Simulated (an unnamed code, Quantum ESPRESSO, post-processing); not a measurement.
# 1T-CdBr2, layer by layer, part 3 of 7

What does each added layer of 1T-CdBr2 bring in screening, and what does it do to the gap?

Quantum ESPRESSO 7.5; plane-wave DFT, PBE, GBRV ultrasoft pseudopotentials; geometry by the unnamed code with PAW datasets.

So far. Step 3 (Ground state, 1 layer: no field): The run needed 10 iterations to bring the estimated error under 1e-09 Ry; the largest force on any atom, held or free, is 0.03 eV/Å. Step 6 (Potential by pp.x, 1 layer): The slope in the vacuum is 0.100 eV/Å for an applied 0.10 V/Å, as it should be.

## (7) Bands along a path, 1 layer: no field

A bands run reads the converged density and follows the path given under K_POINTS.

Contents of n1.f0.bands.in:

```
&control
  prefix = 'n1.f0.bands'
  outdir = './out'
  pseudo_dir = './pseudo'
  calculation = 'bands'
  tefield = .true.
  dipfield = .true.
/
&system
  ibrav = 0
  nat = 3
  ntyp = 2
  ecutwfc = 40
  ecutrho = 200
  occupations = 'smearing'
  smearing = 'fd'
  degauss = 0.004
  edir = 3
  emaxpos = 0.97
  eopreg = 0.04
  eamp = 0.0
  nbnd = 17
/
&electrons
  conv_thr = 1e-07
  mixing_beta = 0.4
  electron_maxstep = 120
  mixing_mode = 'local-TF'
/
ATOMIC_SPECIES
  Br  79.9040  br_pbe_v1.4.uspp.F.UPF
  Cd  112.4140  cd_pbe_v1.uspp.F.UPF
CELL_PARAMETERS angstrom
  4.06890705387935 -0.00000000000000 -0.00000000000000
  -2.03445352693967 3.52377687429721 0.00000000000000
  -0.00000000000000 -0.00000000000000 19.16897272150000
ATOMIC_POSITIONS crystal
  Br  0.666666666667 0.333333333333 0.418432446551
  Cd  -0.000000000000 -0.000000000000 0.499999994036
  Br  0.333333333333 0.666666666667 0.581567559413
K_POINTS crystal_b
4
  0.0000000000 0.0000000000 0.0000000000 12
  0.5000000000 0.0000000000 0.0000000000 12
  0.3333333333 0.3333333333 0.0000000000 12
  0.0000000000 0.0000000000 0.0000000000 1
```

Run with:

```sh
> cp -r out/n1.f0.save out/n1.f0.bands.save
> cp out/n1.f0.xml out/n1.f0.bands.xml
> OMP_NUM_THREADS=1 mpirun -n 4 pw.x -nk 4 -in n1.f0.bands.in > n1.f0.bands.out
```

Log:

```text
[banner, memory and clock lines left out]
Program PWSCF v.7.5 starts

          URL

     Presently no symmetry can be used with electric field

     Atomic positions and unit cell read from directory:
     ./out/n1.f0.bands.save/

     G-vector sticks info

     bravais-lattice index     =            0
     lattice parameter (alat)  =       7.6891  a.u.
     unit-cell volume          =    1854.7339 (a.u.)^3
     number of atoms/cell      =            3
     number of atomic types    =            2
     number of electrons       =        26.00
     number of Kohn-Sham states=           17
     kinetic-energy cutoff     =      40.0000  Ry
     charge density cutoff     =     200.0000  Ry
     Exchange-correlation= SLA  PW   PBE  PBE
                           (   1   4   3   4   0   0   0)

     celldm(1)=   7.689120  celldm(2)=   0.000000  celldm(3)=   0.000000
     celldm(4)=   0.000000  celldm(5)=   0.000000  celldm(6)=   0.000000

     crystal axes: (cart. coord. in units of alat)
               a(1) = (   1.000000  -0.000000  -0.000000 )
               a(2) = (  -0.500000   0.866025   0.000000 )
               a(3) = (  -0.000000  -0.000000   4.711086 )

     reciprocal axes: (cart. coord. in units 2 pi/alat)
               b(1) = (  1.000000  0.577350  0.000000 )
               b(2) = (  0.000000  1.154701  0.000000 )
               b(3) = (  0.000000  0.000000  0.212265 )

     PseudoPot. # 1 for Br read from file:
     ./pseudo/br_pbe_v1.4.uspp.F.UPF
     Pseudo is Ultrasoft + core correction, Zval =  7.0
     Generated by new atomic code, or converted to UPF format
     Using radial grid of  879 points,  6 beta functions with:
                l(1) =   0
                l(2) =   0
                l(3) =   1
                l(4) =   1
                l(5) =   2
                l(6) =   2
     Q(r) pseudized with  8 coefficients,  rinner =    1.100   1.100   1.100
                                                       1.100   1.100

     PseudoPot. # 2 for Cd read from file:
     ./pseudo/cd_pbe_v1.uspp.F.UPF
     Pseudo is Ultrasoft + core correction, Zval = 12.0
     Generated by new atomic code, or converted to UPF format
     Using radial grid of  889 points,  6 beta functions with:
                l(1) =   0
                l(2) =   0
                l(3) =   1
                l(4) =   1
                l(5) =   2
                l(6) =   2
     Q(r) pseudized with  6 coefficients,  rinner =    1.000   1.000   1.000
                                                       1.000   1.000

     atomic species   valence    mass     pseudopotential
     Br                7.00    79.90400     Br( 1.00)
     Cd               12.00   112.41400     Cd( 1.00)

     No symmetry found

   Cartesian axes

     site n.     atom                  positions (alat units)
         1        Br     tau(   1) = (   0.5000000   0.2886751   1.9712714  )
         2        Cd     tau(   2) = (   0.0000000   0.0000000   2.3555432  )
         3        Br     tau(   3) = (  -0.0000000   0.5773503   2.7398150  )

     number of k points=    37  Fermi-Dirac smearing, width (Ry)=  0.0040
                       cart. coord. in units 2pi/alat
        k(    1) = (   0.0000000   0.0000000   0.0000000), wk =   0.0540541
        k(    2) = (   0.0416667   0.0240563   0.0000000), wk =   0.0540541
        k(    3) = (   0.0833333   0.0481125   0.0000000), wk =   0.0540541
        k(    4) = (   0.1250000   0.0721688   0.0000000), wk =   0.0540541
        k(    5) = (   0.1666667   0.0962250   0.0000000), wk =   0.0540541
        k(    6) = (   0.2083333   0.1202813   0.0000000), wk =   0.0540541
        k(    7) = (   0.2500000   0.1443376   0.0000000), wk =   0.0540541
        k(    8) = (   0.2916667   0.1683938   0.0000000), wk =   0.0540541
        k(    9) = (   0.3333333   0.1924501   0.0000000), wk =   0.0540541
        k(   10) = (   0.3750000   0.2165064   0.0000000), wk =   0.0540541
        k(   11) = (   0.4166667   0.2405626   0.0000000), wk =   0.0540541
        k(   12) = (   0.4583333   0.2646189   0.0000000), wk =   0.0540541
        k(   13) = (   0.5000000   0.2886751   0.0000000), wk =   0.0540541
        k(   14) = (   0.4861111   0.3127314   0.0000000), wk =   0.0540541
        k(   15) = (   0.4722222   0.3367877   0.0000000), wk =   0.0540541
        k(   16) = (   0.4583333   0.3608439   0.0000000), wk =   0.0540541
        k(   17) = (   0.4444444   0.3849002   0.0000000), wk =   0.0540541
        k(   18) = (   0.4305556   0.4089564   0.0000000), wk =   0.0540541
        k(   19) = (   0.4166667   0.4330127   0.0000000), wk =   0.0540541
        k(   20) = (   0.4027778   0.4570690   0.0000000), wk =   0.0540541
        k(   21) = (   0.3888889   0.4811252   0.0000000), wk =   0.0540541
        k(   22) = (   0.3750000   0.5051815   0.0000000), wk =   0.0540541
        k(   23) = (   0.3611111   0.5292377   0.0000000), wk =   0.0540541
        k(   24) = (   0.3472222   0.5532940   0.0000000), wk =   0.0540541
        k(   25) = (   0.3333333   0.5773503   0.0000000), wk =   0.0540541
        k(   26) = (   0.3055556   0.5292377   0.0000000), wk =   0.0540541
        k(   27) = (   0.2777778   0.4811252   0.0000000), wk =   0.0540541
        k(   28) = (   0.2500000   0.4330127   0.0000000), wk =   0.0540541
        k(   29) = (   0.2222222   0.3849002   0.0000000), wk =   0.0540541
        k(   30) = (   0.1944444   0.3367877   0.0000000), wk =   0.0540541
        k(   31) = (   0.1666667   0.2886751   0.0000000), wk =   0.0540541
        k(   32) = (   0.1388889   0.2405626   0.0000000), wk =   0.0540541
        k(   33) = (   0.1111111   0.1924501   0.0000000), wk =   0.0540541
        k(   34) = (   0.0833333   0.1443376   0.0000000), wk =   0.0540541
        k(   35) = (   0.0555556   0.0962250   0.0000000), wk =   0.0540541
        k(   36) = (   0.0277778   0.0481125   0.0000000), wk =   0.0540541
        k(   37) = (   0.0000000   0.0000000   0.0000000), wk =   0.0540541

     Dense  grid:    88627 G-vectors     FFT dimensions: (  36,  36, 180)

     Smooth grid:    63517 G-vectors     FFT dimensions: (  32,  32, 150)

     Check: negative core charge=   -0.000001

     The potential is recalculated from file :
     ./out/n1.f0.bands.save/charge-density

     negative rho (up, down):  2.154E-02 0.000E+00

     Adding external electric field

     Computed dipole along edir(3) :
        Dipole               -0.0000 Ry au,         -0.0001 Debye
        Dipole field         -0.0000 Ry au,

        Potential amp.        0.0000 Ry
        Total length         34.7751 bohr

     Starting wfcs are   17 randomized atomic wfcs

     Band Structure Calculation
[...]
-4.5368  -4.3912  -4.3540  -3.9939  -3.9522  -0.6818   1.4723   2.8280
     2.9982

          k = 0.0833 0.0481 0.0000 (  7961 PWs)   bands (ev):

   -17.3833 -16.9975 -10.7248 -10.7194 -10.5848 -10.4705 -10.4666  -6.7768
    -4.5631  -4.4987  -4.4053  -4.1116  -3.9528  -0.5340   1.6599   2.8571
     3.0513

          k = 0.1250 0.0722 0.0000 (  7947 PWs)   bands (ev):

   -17.3550 -16.9922 -10.7152 -10.7026 -10.5723 -10.4751 -10.4659  -6.7898
    -4.7711  -4.4834  -4.4782  -4.2841  -3.9561  -0.3312   1.9218   2.8810
     3.1388

          k = 0.1667 0.0962 0.0000 (  7927 PWs)   bands (ev):

   -17.3175 -16.9855 -10.7039 -10.6807 -10.5557 -10.4807 -10.4635  -6.8131
    -5.0211  -4.5804  -4.5020  -4.4207  -3.9631  -0.1217   2.1605   2.9144
     3.2603

          k = 0.2083 0.1203 0.0000 (  7915 PWs)   bands (ev):

   -17.2729 -16.9780 -10.6928 -10.6562 -10.5350 -10.4864 -10.4584  -6.8504
    -5.2820  -4.6921  -4.6884  -4.3815  -3.9734   0.0449   2.2455   3.0873
     3.4139

          k = 0.2500 0.1443 0.0000 (  7887 PWs)   bands (ev):

   -17.2236 -16.9705 -10.6834 -10.6331 -10.5100 -10.4905 -10.4496  -6.9038
    -5.5392  -4.8627  -4.7998  -4.3324  -3.9861   0.1306   2.2313   3.3710
     3.5888

          k = 0.2917 0.1684 0.0000 (  7897 PWs)   bands (ev):

   -17.1725 -16.9638 -10.6770 -10.6162 -10.4917 -10.4801 -10.4374  -6.9712
    -5.7823  -4.9921  -4.9076  -4.2849  -3.9997   0.1270   2.2227   3.6654
     3.7636

          k = 0.3333 0.1925 0.0000 (  7932 PWs)   bands (ev):

   -17.1226 -16.9589 -10.6735 -10.6082 -10.4891 -10.4462 -10.4231  -7.0459
    -6.0015  -5.0773  -5.0053  -4.2433  -4.0129   0.0602   2.2308   3.9134
     3.9626

          k = 0.3750 0.2165 0.0000 (  7932 PWs)   bands (ev):

   -17.0767 -16.9570 -10.6722 -10.6076 -10.4843 -10.4119 -10.4085  -7.1179
    -6.1865  -5.1254  -5.0874  -4.2102  -4.0245  -0.0312   2.2386   4.0278
     4.2600

          k = 0.4167 0.2406 0.0000 (  7932 PWs)   bands (ev):

   -17.0371 -16.9594 -10.6721 -10.6105 -10.4794 -10.3962 -10.3822  -7.1771
    -6.3275  -5.1495  -5.1479  -4.1871  -4.0335  -0.1158   2.2388   4.1142
     4.4293

          k = 0.4583 0.2646 0.0000 (  7938 PWs)   bands (ev):

   -17.0055 -16.9674 -10.6725 -10.6136 -10.4760 -10.3879 -10.3620  -7.2156
    -6.4160  -5.1881  -5.1560  -4.1737  -4.0392  -0.1734   2.2349   4.1923
     4.3703

          k = 0.5000 0.2887 0.0000 (  7918 PWs)   bands (ev):

   -16.9829 -16.9820 -10.6727 -10.6148 -10.4748 -10.3849 -10.3548  -7.2290
    -6.4461  -5.2012  -5.1578  -4.1694  -4.0411  -0.1937   2.2327   4.2758
     4.2784

          k = 0.4861 0.3127 0.0000 (  7926 PWs)   bands (ev):

   -16.9823 -16.9817 -10.6715 -10.6134 -10.4748 -10.3858 -10.3558  -7.2275
    -6.4412  -5.2153  -5.1588  -4.1680  -4.0518  -0.1808   2.2552   4.2831
     4.2859

          k = 0.4722 0.3368 0.0000 (  7908 PWs)   bands (ev):

   -16.9808 -16.9806 -10.6679 -10.6094 -10.4747 -10.3882 -10.3588  -7.2231
    -6.4264  -5.2558  -5.1624  -4.1645  -4.0824  -0.1433   2.3213   4.3039
     4.3051

          k = 0.4583 0.3608 0.0000 (  7918 PWs)   bands (ev):

   -16.9793 -16.9780 -10.6621 -10.6028 -10.4747 -10.3923 -10.3638  -7.2158
    -6.4021  -5.3185  -5.1703  -4.1605  -4.1285  -0.0852   2.4265   4.3070
     4.3417

          k = 0.4444 0.3849 0.0000 (  7924 PWs)   bands (ev):

   -16.9774 -16.9745 -10.6541 -10.5940 -10.4747 -10.3977 -10.3704  -7.2062
    -6.3685  -5.3976  -5.1851  -4.1834  -4.1579  -0.0123   2.5642   4.2434
     4.3930

          k = 0.4306 0.4090 0.0000 (  7924 PWs)   bands (ev):

   -16.9749 -16.9704 -10.6441 -10.5834 -10.4748 -10.4042 -10.3787  -7.1946
    -6.3262  -5.4867  -5.2103  -4.2391  -4.1583   0.0683   2.7253   4.1295
     4.4590

          k = 0.4167 0.4330 0.0000 (  7930 PWs)   bands (ev):

   -16.9722 -16.9659 -10.6324 -10.5716 -10.4751 -10.4117 -10.3881  -7.1817
    -6.2760  -5.5796  -5.2492  -4.2874  -4.1626   0.1493   2.8995   4.0085
     4.5389

          k = 0.4028 0.4571 0.0000 (  7926 PWs)   bands (ev):

   -16.9691 -16.9615 -10.6192 -10.5596 -10.4754 -10.4199 -10.3981  -7.1684
    -6.2189  -5.6705  -5.3033  -4.3219  -4.1714   0.2240   3.0750   3.8977
     4.6309

          k = 0.3889 0.4811 0.0000 (  7926 PWs)   bands (ev):

   -16.9658 -16.9575 -10.6049 -10.5486 -10.4753 -10.4283 -10.4083  -7.1558
    -6.1562  -5.7542  -5.3709  -4.3398  -4.1849   0.2871   3.2396   3.8038
     4.7303

          k = 0.3750 0.5052 0.0000 (  7914 PWs)   bands (ev):

   -16.9625 -16.9543 -10.5902 -10.5408 -10.4739 -10.4368 -10.4177  -7.1449
    -6.0903  -5.8262  -5.4464  -4.3414  -4.2030   0.3353   3.3821   3.7293
     4.8282

          k = 0.3611 0.5292 0.0000 (  7926 PWs)   bands (ev):

   -16.9593 -16.9522 -10.5757 -10.5383 -10.4699 -10.4447 -10.4258  -7.1367
    -6.0254  -5.8829  -5.5210  -4.3297  -4.2254   0.3677   3.4934   3.6739
     4.9112

          k = 0.3472 0.5533 0.0000 (  7934 PWs)   bands (ev):

   -16.9562 -16.9518 -10.5621 -10.5419 -10.4635 -10.4518 -10.4317  -7.1319
    -5.9705  -5.9217  -5.5808  -4.3081  -4.2514   0.3851   3.5688   3.6348
     4.9658

          k = 0.3333 0.5774 0.0000 (  7926 PWs)   bands (ev):

   -16.9534 -16.9533 -10.5504 -10.5504 -10.4573 -10.4573 -10.4342  -7.1305
    -5.9416  -5.9416  -5.6053  -4.2803  -4.2802   0.3903   3.6080   3.6080
     4.9844

          k = 0.3056 0.5292 0.0000 (  7910 PWs)   bands (ev):

   -16.9637 -16.9489 -10.5750 -10.5364 -10.4623 -10.4572 -10.4247  -7.1335
    -5.9789  -5.9264  -5.5183  -4.3420  -4.2175   0.3767   3.5701   3.5981
     4.9180

          k = 0.2778 0.4811 0.0000 (  7922 PWs)   bands (ev):

   -16.9854 -16.9466 -10.6016 -10.5352 -10.4651 -10.4620 -10.4125  -7.1331
    -6.0313  -5.8527  -5.3485  -4.3988  -4.1609   0.3524   3.5162   3.5201
     4.7694

          k = 0.2500 0.4330 0.0000 (  7942 PWs)   bands (ev):

   -17.0190 -16.9469 -10.6250 -10.5411 -10.4749 -10.4647 -10.4079  -7.1162
    -6.0255  -5.7442  -5.1622  -4.4354  -4.1237   0.3338   3.4099   3.4228
     4.5985

          k = 0.2222 0.3849 0.0000 (  7924 PWs)   bands (ev):

   -17.0637 -16.9499 -10.6437 -10.5514 -10.4861 -10.4736 -10.4121  -7.0769
    -5.9440  -5.6227  -4.9795  -4.4365  -4.1128   0.3250   3.2418   3.3254
     4.3977

          k = 0.1944 0.3368 0.0000 (  7922 PWs)   bands (ev):

   -17.1171 -16.9554 -10.6584 -10.5686 -10.4983 -10.4838 -10.4236  -7.0179
    -5.7865  -5.4990  -4.8111  -4.3938  -4.1290   0.3157   3.0433   3.2149
     4.1327

          k = 0.1667 0.2887 0.0000 (  7898 PWs)   bands (ev):

   -17.1755 -16.9629 -10.6711 -10.5955 -10.5119 -10.4888 -10.4387  -6.9492
    -5.5621  -5.3679  -4.6648  -4.3131  -4.1664   0.2804   2.8728   3.0521
     3.8341

          k = 0.1389 0.2406 0.0000 (  7918 PWs)   bands (ev):

   -17.2348 -16.9717 -10.6837 -10.6288 -10.5281 -10.4878 -10.4525  -6.8839
    -5.2874  -5.2134  -4.5484  -4.2124  -4.2117   0.1849   2.7870   2.7972
     3.5653

          k = 0.1111 0.1925 0.0000 (  7921 PWs)   bands (ev):

   -17.2906 -16.9808 -10.6970 -10.6625 -10.5468 -10.4831 -10.4614  -6.8326
    -5.0240  -4.9877  -4.4766  -4.2379  -4.1125   0.0095   2.4564   2.8050
     3.3527

          k = 0.0833 0.1443 0.0000 (  7963 PWs)   bands (ev):

   -17.3386 -16.9892 -10.7104 -10.6921 -10.5658 -10.4772 -10.4655  -6.7988
    -4.8056  -4.7040  -4.4635  -4.2082  -4.0302  -0.2277   2.0820   2.8646
     3.1909

          k = 0.0556 0.0962 0.0000 (  7951 PWs)   bands (ev):

   -17.3756 -16.9960 -10.7222 -10.7147 -10.5814 -10.4717 -10.4666  -6.7800
    -4.5847  -4.5336  -4.4439  -4.1185  -3.9764  -0.4746   1.7390   2.8655
     3.0747

          k = 0.0278 0.0481 0.0000 (  7953 PWs)   bands (ev):

   -17.3989 -17.0004 -10.7304 -10.7286 -10.5916 -10.4679 -10.4666  -6.7712
    -4.5350  -4.4076  -4.3617  -4.0047  -3.9545  -0.6643   1.4942   2.8318
     3.0042

          k = 0.0000 0.0000 0.0000 (  7987 PWs)   bands (ev):

   -17.4068 -17.0020 -10.7334 -10.7334 -10.5951 -10.4666 -10.4666  -6.7688
    -4.5425  -4.3360  -4.3360  -3.9524  -3.9524  -0.7362   1.4047   2.8160
     2.9805

     XML data file, pseudopotentials, collected wavefunctions

```

Read from the output:

```
dipole along the normal              : -2.08e-5 e·Å
valence top, on the run's zero       : -3.952 eV
conduction bottom, on the run's zero : -0.7362 eV
gap by band count                    : 3.216 eV
```

Band numbers count within the set of bands kept for display. The electronic bands at the labelled points (eV, zero at the highest filled level of the SCF mesh; v1 is the highest filled band, c1 the lowest empty one):

| point | v4 | v3 | v2 | v1 | c1 | c2 | c3 | c4 |
| --- | --- | --- | --- | --- | --- | --- | --- | --- |
| Γ | -0.38 | -0.38 | 0.00 | 0.00 | 3.22 | 5.36 | 6.77 | 6.93 |
| halfway | -0.91 | -0.85 | -0.38 | -0.03 | 4.08 | 6.18 | 7.32 | 7.54 |
| M | -1.25 | -1.21 | -0.22 | -0.09 | 3.76 | 6.19 | 8.23 | 8.23 |
| halfway | -1.63 | -1.30 | -0.34 | -0.21 | 4.10 | 6.85 | 7.96 | 8.49 |
| K | -1.99 | -1.65 | -0.33 | -0.33 | 4.34 | 7.56 | 7.56 | 8.94 |
| halfway | -1.42 | -0.71 | -0.36 | -0.21 | 4.23 | 6.83 | 7.00 | 7.79 |
| Γ | -0.38 | -0.38 | 0.00 | 0.00 | 3.22 | 5.36 | 6.77 | 6.93 |

Along this path the valence top lies at Γ and the conduction bottom at Γ.

## (8) Polarisability from the dipole between 0 and 0.1 V/A, 1 layer

Read from the output:

* change of slope in the vacuum: 0.10000 eV/Å
* polarisability a cell: 5.223 Å³
* sheet polarisability 4πα/A: 4.577 Å

Table of change of the potential energy, second field less first by z:

| z (Å) | change of the potential energy, second field less first (eV) |
| --- | --- |
| 0 | -0.364 |
| 1 | -0.629 |
| 2 | -0.529 |
| 3 | -0.429 |
| 4 | -0.329 |
| 5 | -0.229 |
| 6 | -0.132 |
| 7 | -0.0543 |
| 8 | -0.0244 |
| 9 | -0.0122 |
| 10 | 0.00919 |
| 11 | 0.0221 |
| 12 | 0.0461 |
| 13 | 0.118 |
| 14 | 0.214 |
| 15 | 0.313 |
| 16 | 0.413 |
| 17 | 0.513 |
| 18 | 0.613 |
| 19 | -0.0596 |

(Part 3 of 7 ends here.)

[Logs are printed without paths, hosts, clocks, repeated set-up lines and the standing remarks that a program may print on its own settings, such as how far it seeks lower states.]

[Hosts, paths, dates, database ids (printed as entryN), source tags and the programs' standing remarks are cut or masked in the printed files.]

[Maps of the electrostatic potential energy from the unnamed code leave out the sawtooth potential of an applied field or a dipole correction, so their vacuum need not be flat; planar profiles and work functions include it.]
